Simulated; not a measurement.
# Simulated STM of Fe monolayer on Mg(0001), started antiferromagnetic, part 2 of 3

Aim: Tersoff-Hamann images and vacuum spectra of Fe monolayer on Mg(0001), started antiferromagnetic.

Plane-wave DFT, PBE, built-in PAW (the session's first sound run).

So far, work function, upper face (eV): step 2 (relaxing the slab) 4.08.

In doubt: warnings of the run leave room for a lower electronic state, so energies may not be the lowest and differences between runs may mislead.

## 3. Images and spectra

This step: plane-wave DFT, PBE, built-in PAW; Tersoff-Hamann images.

In the Tersoff-Hamann model the current follows the density of the states between the Fermi level and the bias, at the tip's place. That density is a faint tail, so the mesh is dense, empty bands are added and converged tightly, and narrow windows give the spectrum.

input.yaml reads:

```yaml
crystal:
  lattice:
    - [6.42, 0.0, 0.0]
    - [1.605, 2.7799415461, 0.0]
    - [0.0, 0.0, 27.3262558298]
  atoms:
    - { symbol: Mg, position: [0.0, 0.0, 0.3110561525] }
    - { symbol: Mg, position: [0.5, 0.0, 0.3110561525] }
    - { symbol: Mg, position: [0.33333333, 0.66666667, 0.4064413387] }
    - { symbol: Mg, position: [0.83333333, 0.66666667, 0.4064413387] }
    - { symbol: Mg, position: [0.0003534566, -0.0003534566, 0.50331904] }
    - { symbol: Mg, position: [0.5003534896, -0.0003534896, 0.5033190539] }
    - { symbol: Mg, position: [0.332786895, 0.667213105, 0.6000244744] }
    - { symbol: Mg, position: [0.8327873404, 0.6672126596, 0.6000245237] }
    - { symbol: Fe, position: [-0.0014380769, 0.0014380769, 0.6752857465], spin: 3.0 }
    - { symbol: Fe, position: [0.4985616531, 0.0014383469, 0.6752857511], spin: -3.0 }
magnetization:
  spin_polarized: true
kpoints:
  mp_grid: { grid: [12, 24, 1] }
hamiltonian:
  xc: pbe
scf:
  occupations: { method: fermi_dirac, width: 0.05 }
  convergence: { dr2_threshold: 1.0e-09 }
  n_extra_bands: 22
efield:
  axis: 3
  dipole_correction: true
  ramp_position: 0.97
  ramp_width: 0.06
output:
  band_densities:
    - { e_range: [-0.2, 0] }
    - { e_range: [-0.7, 0] }
    - { e_range: [-1.5, 0] }
    - { e_range: [0, 0.2] }
    - { e_range: [0, 0.7] }
    - { e_range: [0, 1.5] }
    - { e_range: [-2.0, -1.8] }
    - { e_range: [-1.8, -1.6] }
    - { e_range: [-1.6, -1.4] }
    - { e_range: [-1.4, -1.2] }
    - { e_range: [-1.2, -1.0] }
    - { e_range: [-1.0, -0.8] }
    - { e_range: [-0.8, -0.6] }
    - { e_range: [-0.6, -0.4] }
    - { e_range: [-0.4, -0.2] }
    - { e_range: [0.2, 0.4] }
    - { e_range: [0.4, 0.6] }
    - { e_range: [0.6, 0.8] }
    - { e_range: [0.8, 1.0] }
    - { e_range: [1.0, 1.2] }
    - { e_range: [1.2, 1.4] }
    - { e_range: [1.4, 1.6] }
    - { e_range: [1.6, 1.8] }
    - { e_range: [1.8, 2.0] }
  band_residual_tolerance: 0.0001
  dos: { projected: true, e_range: [-5, 4] }
  write_potential: true
  write_density: true
  volumetric_format: npy
```

Run with:

```bash
dft run input.yaml --threads 4 --pin off --max-ram 6144MiB --backend cpu --events-out ev --progress --plain --runs-dir out
```

Numbers of over 12 decimals in the logs are rounded to 6 here.

What it wrote:

```text
[...]
Crystal: 10 atoms, lattice volume = 487.698 Å³
Basis set: ecut = 420 eV, 9587 PW (Γ)
Bands: 78, of which v1, the nominal top of the filled ones, is band 56 counted from 1 (55 counted from 0)
Symmetry: 2 space group operations
k-points: 85 of 288 (time reversal used)
[...]
Starting moments: Σ|m| = 6 μB on 2 of 10 sites
[...]
SCF iter   1: F=—  HF=-24345.741943 eV  |F-HF|=—  |Δ(HF+E_count)|=         —  Δρ=1.21e-2 (↑1.21e-2 ↓1.21e-2)  dr2=2.96e1  dr2_m=8.89e-2  M=-0.000 μB ∫|m|=6.246 μB  β_m=0.30  ethr=3.10e-3  p=0.000 e·Å  D=1.06e-6 V/Å  ΔV_dip=-0.00 eV  dr2_dipole=1.54e1  V_vac-E_F(+/−)=5.14/5.14 eV  ⟨swp⟩=9.8  Hψ=65269  notcnv=0  defer=1082
[...]
SCF iter  22: F=-24346.438645 eV  HF=-24346.438645 eV  |F-HF|=1.02e-10  |Δ(HF+E_count)|=  6.55e-11  Δρ=1.25e-7 (↑1.12e-7 ↓1.25e-7)  dr2=1.75e-10  dr2_m=2.28e-11  M=0.000 μB ∫|m|=6.837 μB  ethr=1.00e-12  p=-0.030 e·Å  D=-1.13e-2 V/Å  ΔV_dip=0.31 eV  dr2_dipole=3.81e-17  V_vac-E_F(+/−)=4.05/3.74 eV  ⟨swp⟩=21.6  Hψ=63287  notcnv=0
SCF 1 converged in 22 iterations: F = -24346.438645 eV  dr2 = 1.75e-10
[...]
SCF converged after 22 iterations
Magnetization: 0.0000 μB (56.0000 up, 56.0000 down)
Absolute magnetization: 6.8378 μB (∫|ρ↑−ρ↓|, with the PAW one-centre terms)
[...]
Per-site moments (μB) at R_I (Å): [(0.00350782, 1.319268), (-0.00350776, 1.319268), (-0.00129098, 1.319268), (0.00129095, 1.319268), (0.00711705, 1.324125), (-0.00711737, 1.324125), (0.020184, 1.141304), (-0.020185, 1.141304), (3.038160, 1.141304), (-3.038158, 1.141304)]
Free energy (F): -24346.438645 eV
[...]
Internal energy: -24346.364989 eV  (E = F + TS)
E sigma→0 (E₀):  -24346.401817 eV
Entropy (-TS):   -0.073656 eV (-7.366 meV/atom)
Fermi energy:    0.826356 eV
Dipole field:    D = -0.011265 V/Å  (p = -0.030361 e·Å, saw-weighted, corrected)
Work function:   Φ+ = 4.0507 eV   Φ− = 3.7429 eV
[...]
--- Band table (eV; the first three rows and the last of 170) ---
  k-point 0 ↑: bands = [... 52 lower, -0.5264, -0.3429, 0.1561, 0.2351, 0.4186, 0.8267, 1.1034, 1.5204, ... 18 higher]
  k-point 1 ↑: bands = [... 52 lower, -0.5795, -0.1616, 0.0783, 0.2596, 0.4730, 0.9104, 1.1151, 1.4595, ... 18 higher]
  k-point 2 ↑: bands = [... 52 lower, -0.2621, -0.0940, 0.1731, 0.3331, 0.5920, 0.9906, 1.2483, 1.2905, ... 18 higher]
  k-point 84 ↓: bands = [... 52 lower, 0.3635, 0.7173, 0.7200, 0.9900, 0.9923, 1.8010, 2.0563, 2.4510, ... 18 higher]
--- Band densities, each state counted as filled ---
  window                                       electrons  max residual (eV)  cut levels
  e_range: [-0.2, 0]                 0.892361 + 0.892361             2.4e-6           0
  e_range: [-0.7, 0]                 3.104167 + 3.104167             2.8e-6           0
  e_range: [-1.5, 0]                 5.045139 + 5.045139             2.8e-6           0
  e_range: [0, 0.2]                  0.822917 + 0.822917             3.3e-5           0
  e_range: [0, 0.7]                  3.149306 + 3.149306             4.8e-5           0
  e_range: [0, 1.5]                  5.909722 + 5.909722             5.0e-5           0
  e_range: [-2, -1.8]                0.440972 + 0.440972             1.5e-6           0
  e_range: [-1.8, -1.6]              0.520833 + 0.520833             1.3e-6           0
  e_range: [-1.6, -1.4]              0.444444 + 0.444444             1.2e-6           0
  e_range: [-1.4, -1.2]              0.434028 + 0.434028             1.3e-6           0
  e_range: [-1.2, -1]                0.444444 + 0.444444             1.7e-6           0
  e_range: [-1, -0.8]                0.552083 + 0.552083             1.9e-6           0
  e_range: [-0.8, -0.6]              0.611111 + 0.611111             2.5e-6           0
  e_range: [-0.6, -0.4]              0.913194 + 0.913194             2.8e-6           0
  e_range: [-0.4, -0.2]              0.930556 + 0.930556             2.3e-6           0
  e_range: [0.2, 0.4]                0.770833 + 0.770833             3.6e-5           0
  e_range: [0.4, 0.6]                1.000000 + 1.000000             4.7e-5           0
  e_range: [0.6, 0.8]                1.055556 + 1.055556             5.0e-5           0
  e_range: [0.8, 1]                  0.701389 + 0.701389             5.0e-5           0
  e_range: [1, 1.2]                  0.656250 + 0.656250             4.5e-5           0
  e_range: [1.2, 1.4]                0.583333 + 0.583333             3.4e-5           0
  e_range: [1.4, 1.6]                0.631944 + 0.631944             3.6e-5           0
  e_range: [1.6, 1.8]                0.545139 + 0.545139             3.6e-5           0
  e_range: [1.8, 2]                  0.559028 + 0.559028             3.2e-5           0
```

Run time: 4.9 min. Hardware: 4 threads of Intel Xeon Platinum 8488C (Sapphire Rapids), shared host; peak memory 6 GiB; 19 min of CPU time.

This step gave:

```
energy at zero smearing        : -24346.4018 eV
work function, upper face      : 4.051 eV
work function, lower face      : 3.743 eV
dipole along the normal        : -0.03036 e·Å
decay constant at -0.2 V       : 1.057 Å⁻¹
decay constant at -0.7 V       : 1.072 Å⁻¹
decay constant at -1.5 V       : 1.105 Å⁻¹
decay constant at +0.2 V       : 1.025 Å⁻¹
decay constant at +0.7 V       : 1.008 Å⁻¹
decay constant at +1.5 V       : 0.9558 Å⁻¹
step between the vacuum levels : 0.3078 eV
```

Tip height over the top atom over a1 and a2. Constant current at the density 3.279e-06 e/Å^3, sample bias +0.2 V.

Ten even steps from '_' (4.992 Å) to '@' (5.005 Å):
```
__..--**@@@@@@@@**--..____--**%%@@@@@@##==::__
__..--**%%@@@@@@**==::____--++%%@@@@@@##++--__
__..--**%%@@@@@@**==::__..--++%%@@@@@@##++--..
..::--**%%@@@@@@**==::....--++%%@@@@@@##++--..
..::--**%%@@@@@@**==--....--**%%@@@@@@##++--::
::::==**%%@@@@@@**++--::::--**%%@@@@@@##++--::
::--==**%%@@@@@@**++--::::--**%%@@@@@@##++--::
::--==**@@@@@@@@##++--::----**%%@@@@@@##**--::
::--==**@@@@@@@@##++--::--==**%%@@@@@@##**----
----==**@@@@@@@@**++--::--==**%%@@@@@@##**----
----++**@@@@@@@@**++------==**%%@@@@@@##**----
----++**@@@@@@@@**++------==**%%@@@@@@##++----
----++**@@@@@@@@**++--::--==**%%@@@@@@##++----
----++##@@@@@@@@**==--::--==**%%@@@@@@##++----
::--++##@@@@@@%%**==--::--==**%%@@@@@@##++--::
::--++##@@@@@@%%**==--::--==**%%@@@@@@##++--::
::--++**@@@@@@%%**==--::--==**%%@@@@@@##++--::
::--==**@@@@@@%%**--::..::==**%%@@@@@@**==--::
..--==**@@@@@@%%**--::..::==**%%@@@@@@**==::..
..::==**@@@@@@%%**--....::--**%%@@@@@@**==::..
__::==**@@@@@@%%**--..__..--**%%@@@@@@**==::__
__::==**@@@@@@%%**--..__..--**%%@@@@@@**==..__
__..--**@@@@@@%%**--..____--**%%@@@@@@**==..__
__..--**@@@@@@%%**--..____--**%%@@@@@@##==::__
```
Columns: a1 from 0 to 0.978; rows upwards: a2 from 0 to 0.958.

Tip height over the top atom over a1 and a2. Constant current at the density 3.129e-05 e/Å^3, sample bias +1.5 V, tip polarisation 0.4 along the up spin.

Ten even steps from '_' (4.983 Å) to '@' (5.015 Å):
```
::::--==++**##%%@@@@@@@@@@%%**++==--::........
::::--==++**##%%@@@@@@@@@@%%**++==::..........
..::--==++**##%%@@@@@@@@@@%%**++==::..........
..::--==++**##%%@@@@@@@@@@%%**++==::....__....
..::--==++**##%%@@@@@@@@@@%%**++==::..______..
..::--==++**##%%@@@@@@@@@@%%**++==::..______..
..::--==++**##%%@@@@@@@@@@%%**++==::..________
__..::==++**##%%@@@@@@@@@@%%**++==::..________
__..::==++**##%%@@@@@@@@@@%%**++==::..________
__..::--++**##%%@@@@@@@@@@%%**++==::..________
__..::--++**##%%@@@@@@@@@@%%**++==--..________
____..--==++##%%@@@@@@@@@@%%**++==--..________
____..--==++##%%@@@@@@@@@@%%**++==--::..______
____..--==++##%%@@@@@@@@@@%%**++==--::..______
__....--==++##%%@@@@@@@@@@%%**++==--::..______
__....--==++**%%@@@@@@@@@@%%**++==--::....____
....::--==++**%%@@@@@@@@@@%%**++==--::........
....::--==++**%%@@@@@@@@@@%%**++==--::::......
..::::--==++**%%@@@@@@@@@@%%**++==--::::......
..::::--==++**%%@@@@@@@@@@%%**++==--::::......
..::----==++**%%@@@@@@@@@@%%**++==--::::......
::::--==++++##%%@@@@@@@@@@%%**++==--::::......
::::--==++++##%%@@@@@@@@@@%%**++==--::::......
::::--==++**##%%@@@@@@@@@@%%**++==--::........
```
Columns: a1 from 0 to 0.978; rows upwards: a2 from 0 to 0.958.

Tip height over the top atom over a1 and a2. Constant current at the density 1.193e-04 e/Å^3, sample bias -0.2 V.

Ten even steps from '0' (2.935 Å) to '9' (3.034 Å):
```
89999877777899998777778
89999876667899998766677
78999876556789998765567
68999875445679998765456
57899875434578998754345
46899875323467998754223
35789875322357898753212
24688875311246788753111
13578875310135788753100
02468875310024678763100
01467875310013578764100
01357876410013578764200
01357886420012467875310
01356887531012467876420
11356887642112467886531
22356888753223467887642
33456888764333467888654
44456888876444567898765
55567889886655567898876
66667889987766677899877
77777888988777777889887
88877888888888878888888
88888888888888888888888
89998877788899988877888
```
Columns: a1 from 0 to 0.978; rows upwards: a2 from 0 to 0.958.

Tip height over the top atom over a1 and a2. Constant current at the density 1.739e-06 e/Å^3, sample bias -0.2 V, tip polarisation 0.4 along the up spin.

Ten even steps from '0' (4.968 Å) to '9' (5.034 Å):
```
76532100001134678999987
76532100001134678999987
76532100000134678899987
66532100000134678899887
65432100000134678899887
65432100000134678898877
65432100000134678898876
65432100000134678898876
65432100000134678898876
55432100000134678998876
54332100000124678998876
54332100000124678999876
54322100000124678999876
54321100000124678999876
64321100000134678999876
65321100000134678999986
65321100000134678999987
65421100000134678999987
65432100000134678999987
65432100001134678999987
75432100001134678999987
76432100001134678999987
76432100001134678999987
76532100001134678999987
```
Columns: a1 from 0 to 0.978; rows upwards: a2 from 0 to 0.958.

Density over a1 and a2. Constant height 5 Å over the top atom, sample bias -0.2 V.

Values in units of 1e-6 e/Å³, 12 rows by 16 columns, each cell a mean:
```
1.7 1.7 1.7 1.7 1.7 1.7 1.7 1.7 1.7 1.7 1.7 1.7 1.7 1.7 1.7 1.7
1.7 1.7 1.7 1.7 1.7 1.7 1.7 1.7 1.7 1.7 1.7 1.7 1.7 1.7 1.7 1.7
1.7 1.7 1.7 1.7 1.7 1.7 1.7 1.7 1.7 1.7 1.7 1.7 1.7 1.7 1.7 1.7
1.7 1.7 1.7 1.7 1.7 1.7 1.7 1.7 1.7 1.7 1.7 1.7 1.7 1.7 1.7 1.7
1.7 1.7 1.7 1.7 1.7 1.7 1.7 1.7 1.7 1.7 1.7 1.7 1.7 1.7 1.7 1.7
1.7 1.7 1.7 1.7 1.7 1.7 1.7 1.7 1.7 1.7 1.7 1.7 1.7 1.7 1.7 1.7
1.7 1.7 1.7 1.7 1.7 1.7 1.7 1.7 1.7 1.7 1.7 1.7 1.7 1.7 1.7 1.7
1.7 1.7 1.7 1.7 1.8 1.7 1.7 1.7 1.7 1.7 1.7 1.7 1.8 1.7 1.7 1.7
1.7 1.7 1.7 1.7 1.8 1.8 1.7 1.7 1.7 1.7 1.7 1.7 1.8 1.8 1.7 1.7
1.7 1.7 1.7 1.7 1.8 1.8 1.7 1.7 1.7 1.7 1.7 1.7 1.8 1.8 1.7 1.7
1.7 1.7 1.7 1.7 1.8 1.8 1.7 1.7 1.7 1.7 1.7 1.7 1.8 1.8 1.7 1.7
1.7 1.7 1.7 1.7 1.8 1.7 1.7 1.7 1.7 1.7 1.7 1.7 1.8 1.7 1.7 1.7
```
Columns: a1 from 0 to 0.978; rows upwards: a2 from 0 to 0.958.

Table of local density of states 4 A over the top atom by energy, zero at the Fermi level; values in e/(Å³ eV):

| energy (eV) | mean over the cell | over the first top atom | over the second top atom | over Fe (atom 9) |
| --- | --- | --- | --- | --- |
| -1.90 | 1.5e-5 | 1.5e-5 | 1.5e-5 | 1.5e-5 |
| -1.70 | 2.3e-5 | 2.4e-5 | 2.4e-5 | 2.4e-5 |
| -1.50 | 1.7e-5 | 1.8e-5 | 1.8e-5 | 1.8e-5 |
| -1.30 | 1.9e-5 | 2.0e-5 | 2.0e-5 | 2.0e-5 |
| -1.10 | 1.5e-5 | 1.6e-5 | 1.6e-5 | 1.6e-5 |
| -0.90 | 2.1e-5 | 2.2e-5 | 2.2e-5 | 2.2e-5 |
| -0.70 | 2.8e-5 | 2.8e-5 | 2.8e-5 | 2.8e-5 |
| -0.50 | 6.0e-5 | 6.0e-5 | 6.0e-5 | 6.0e-5 |
| -0.30 | 9.7e-5 | 9.8e-5 | 9.8e-5 | 9.8e-5 |
| -0.10 | 7.4e-5 | 7.5e-5 | 7.5e-5 | 7.5e-5 |
| 0.10 | 1.3e-4 | 1.3e-4 | 1.3e-4 | 1.3e-4 |
| 0.30 | 1.3e-4 | 1.3e-4 | 1.3e-4 | 1.3e-4 |
| 0.50 | 1.3e-4 | 1.3e-4 | 1.3e-4 | 1.3e-4 |
| 0.70 | 1.5e-4 | 1.5e-4 | 1.5e-4 | 1.5e-4 |
| 0.90 | 9.9e-5 | 1.0e-4 | 1.0e-4 | 1.0e-4 |
| 1.10 | 1.8e-4 | 1.9e-4 | 1.9e-4 | 1.9e-4 |
| 1.30 | 1.4e-4 | 1.4e-4 | 1.4e-4 | 1.4e-4 |
| 1.50 | 3.3e-4 | 3.4e-4 | 3.4e-4 | 3.4e-4 |
| 1.70 | 3.0e-4 | 3.1e-4 | 3.1e-4 | 3.1e-4 |
| 1.90 | 3.7e-4 | 3.8e-4 | 3.8e-4 | 3.8e-4 |

Spin polarisation of the vacuum states at 4 A against energy, zero at the Fermi level:

| energy (eV) | mean over the cell | over the first top atom | over the second top atom | over Fe (atom 9) |
| --- | --- | --- | --- | --- |
| -1.90 | -4.4e-5 | 0.331 | -0.331 | 0.331 |
| -1.70 | -4.7e-5 | 0.297 | -0.295 | 0.297 |
| -1.50 | -4.7e-5 | 0.314 | -0.313 | 0.314 |
| -1.30 | -4.6e-5 | 0.397 | -0.396 | 0.397 |
| -1.10 | -4.6e-5 | 0.358 | -0.359 | 0.358 |
| -0.90 | -4.3e-5 | 0.555 | -0.556 | 0.555 |
| -0.70 | -4.4e-5 | 0.661 | -0.664 | 0.661 |
| -0.50 | -5.2e-5 | 0.525 | -0.524 | 0.525 |
| -0.30 | -4.4e-5 | 0.284 | -0.282 | 0.284 |
| -0.10 | -3.6e-5 | 0.116 | -0.130 | 0.116 |
| 0.10 | -1.8e-5 | 0.0260 | -0.0528 | 0.0260 |
| 0.30 | -6.9e-5 | -0.0996 | 0.118 | -0.0996 |
| 0.50 | -6.5e-5 | -0.250 | 0.270 | -0.250 |
| 0.70 | -6.5e-5 | -0.272 | 0.269 | -0.272 |
| 0.90 | -5.7e-5 | -0.0725 | 0.0741 | -0.0725 |
| 1.10 | -5.8e-5 | 0.0713 | -0.0678 | 0.0713 |
| 1.30 | -6.7e-5 | -0.117 | 0.115 | -0.117 |
| 1.50 | -6.8e-5 | -0.0101 | 0.00830 | -0.0101 |
| 1.70 | -6.8e-5 | 0.0450 | -0.0444 | 0.0450 |
| 1.90 | -7.0e-5 | -0.00176 | -8.6e-6 | -0.00176 |

States from -0.7 to 0 eV. Table of planar mean of the window's density by height over the top atom:

| height over the top atom (Å) | planar mean of the window's density (e/Å³) |
| --- | --- |
| 1.50 | 0.00797 |
| 1.75 | 0.00501 |
| 2.00 | 0.00309 |
| 2.25 | 0.00189 |
| 2.50 | 0.00114 |
| 2.75 | 6.9e-4 |
| 3.00 | 4.1e-4 |
| 3.25 | 2.5e-4 |
| 3.50 | 1.5e-4 |
| 3.75 | 8.5e-5 |
| 4.00 | 5.0e-5 |
| 4.25 | 2.9e-5 |
| 4.50 | 1.7e-5 |
| 4.75 | 9.8e-6 |
| 5.00 | 5.7e-6 |
| 5.25 | 3.3e-6 |
| 5.50 | 1.9e-6 |
| 5.75 | 1.1e-6 |
| 6.00 | 6.2e-7 |
| 6.25 | 3.5e-7 |
| 6.50 | 2.0e-7 |
| 6.75 | 1.2e-7 |
| 7.00 | 6.5e-8 |

Projected DOS per atom over height of the atomic layer and energy from the Fermi level. Layers: Mg2 Mg2 Mg2 Mg2 Fe2 from below.

Values in states/eV, 22 rows by 5 columns, each cell a mean:
```
0.06 0.05 0.05 0.08 0.19
0.07 0.06 0.07 0.09 0.27
0.05 0.04 0.06 0.10 0.24
0.09 0.09 0.11 0.10 0.31
0.13 0.07 0.09 0.09 0.29
0.09 0.10 0.10 0.10 0.41
0.10 0.14 0.12 0.14 0.72
0.18 0.11 0.09 0.14 2.09
0.20 0.14 0.12 0.13 2.73
0.13 0.11 0.15 0.11 2.45
0.14 0.13 0.13 0.12 2.52
0.20 0.21 0.19 0.20 1.22
0.25 0.24 0.21 0.21 0.68
0.32 0.27 0.25 0.24 0.67
0.31 0.28 0.25 0.21 1.06
0.33 0.30 0.29 0.14 4.32
0.32 0.29 0.28 0.21 5.18
0.32 0.28 0.28 0.23 1.77
0.32 0.29 0.28 0.28 0.53
0.24 0.22 0.28 0.25 0.24
0.22 0.21 0.26 0.24 0.18
0.24 0.21 0.28 0.24 0.18
```
Columns: height of the atomic layer (Å) from 8.5 to 18.5 (not evenly spaced); rows upwards: energy from the Fermi level (eV) from -4.97 to 3.92.

Spin density in the ca plane at fractional y = 0.000, with atoms of Mg and Fe within 0.2 Å of it.

Values in e/Å³, 9 rows by 16 columns, each cell a mean:
```
 0.0  0.0  0.0  0.0  0.0  0.0  0.0  0.0  0.4  1.4  0.1  0.0  0.0  0.0  0.0  0.0
 0.0  0.0  0.0  0.0  0.0  0.0  0.0  0.0  0.0  0.1  0.0  0.0  0.0  0.0  0.0  0.0
 0.0  0.0  0.0  0.0  0.0  0.0  0.0  0.0  0.0  0.0  0.0  0.0  0.0  0.0  0.0  0.0
 0.0  0.0  0.0  0.0  0.0  0.0  0.0  0.0 -0.2 -0.8  0.0  0.0  0.0  0.0  0.0  0.0
 0.0  0.0  0.0  0.0  0.0  0.0  0.0  0.0 -0.9 -2.8 -0.1  0.0  0.0  0.0  0.0  0.0
 0.0  0.0  0.0  0.0  0.0  0.0  0.0  0.0 -0.1 -0.3  0.0  0.0  0.0  0.0  0.0  0.0
 0.0  0.0  0.0  0.0  0.0  0.0  0.0  0.0  0.0  0.0  0.0  0.0  0.0  0.0  0.0  0.0
 0.0  0.0  0.0  0.0  0.0  0.0  0.0  0.0  0.0  0.2  0.0  0.0  0.0  0.0  0.0  0.0
 0.0  0.0  0.0  0.0  0.0  0.0  0.0  0.0  0.7  2.3  0.1  0.0  0.0  0.0  0.0  0.0
```
Columns run along c (16.0 Å, from fractional 0.34 to 0.93 of the cell), rows up along a (6.4 Å). Atoms in or near the plane, at fractional coordinates: Mg at (0.50, 0.00), Mg at (0.50, 0.50), Fe at (0.68, 0.00), Fe at (0.68, 0.50).

(Part 2 of 3 ends here.)

[Logs are printed without paths, hosts, clocks, repeated set-up lines and the standing remarks that a program may print on its own settings, such as how far it seeks lower states.]

[Hosts, paths, dates, database ids (printed as entryN), source tags and the programs' standing remarks are cut or masked in the printed files.]
